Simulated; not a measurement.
The electronic bands computed for Ti2C(OH)2 MXene monolayer.

Method: plane-wave DFT, PBE-D3(BJ), built-in PAW (set soft_1); PAW set soft_1. Run with cutoff 420 eV, 18×18×1 k-mesh, smearing width 0.02585 eV, 1 layers, stack Ti2C(OH)2 MXene monolayer, PAW set soft 1. The program's warnings: vacuum below Fermi and xc potential rough in thin density. The first relaxation ran with spin and lost its moment, and the later runs have none; other magnetic states were not tried.

Electronic bands along the path, in eV, zero at the Fermi level:

```
  point  band 18  band 19  band 20  band 21  band 22  band 23  band 24  band 25
      Γ    -4.24    -2.18    -2.18    -0.27     0.00     0.10     0.10     0.21
halfway    -3.97    -3.62    -2.64    -1.00     0.67     0.87     1.04     1.37
      M    -4.68    -3.36    -2.67    -1.85     1.60     2.05     2.42     2.45
halfway    -4.53    -3.66    -3.35    -0.65     1.52     1.67     1.97     2.36
      K    -4.29    -4.29    -3.35     0.75     1.08     1.08     2.00     2.00
halfway    -4.08    -3.59    -3.14    -0.31     0.04     1.11     1.48     1.68
      Γ    -4.24    -2.18    -2.18    -0.27     0.00     0.10     0.10     0.21
```

Q: Describe the result.

Of the bands kept, 2 cross the Fermi level on this path. An even count of 42 valence electrons could fill 21 bands, but bands overlap in energy here, so the system is a metal.

Wall times in the study that this comes from, which may hold more runs than are used here (Ti2H2CO2, 7 atoms, cutoff 420 eV), all on 2 threads of Intel Xeon Platinum 8488C (Sapphire Rapids), shared host:

| run | level | k-mesh | runs | wall time |
| --- | --- | --- | --- | --- |
| cell relaxation | PBE-D3(BJ), spin-polarised | 12×12×1 | 1 | 100 s |
| SCF, bands and DOS | PBE-D3(BJ) | 18×18×1 | 1 | 23 s |
| SCF and bands | PBE-D3(BJ) | 18×18×1 | 2 | 25 to 29 s each |

[Logs are printed without paths, hosts, clocks, repeated set-up lines and the standing remarks that a program may print on its own settings, such as how far it seeks lower states.]

[Hosts, paths, dates, database ids (printed as entryN), source tags and the programs' standing remarks are cut or masked in the printed files.]

[Maps of the electrostatic potential energy from the program leave out the sawtooth potential of an applied field or a dipole correction, so their vacuum need not be flat; planar profiles and work functions include it.]
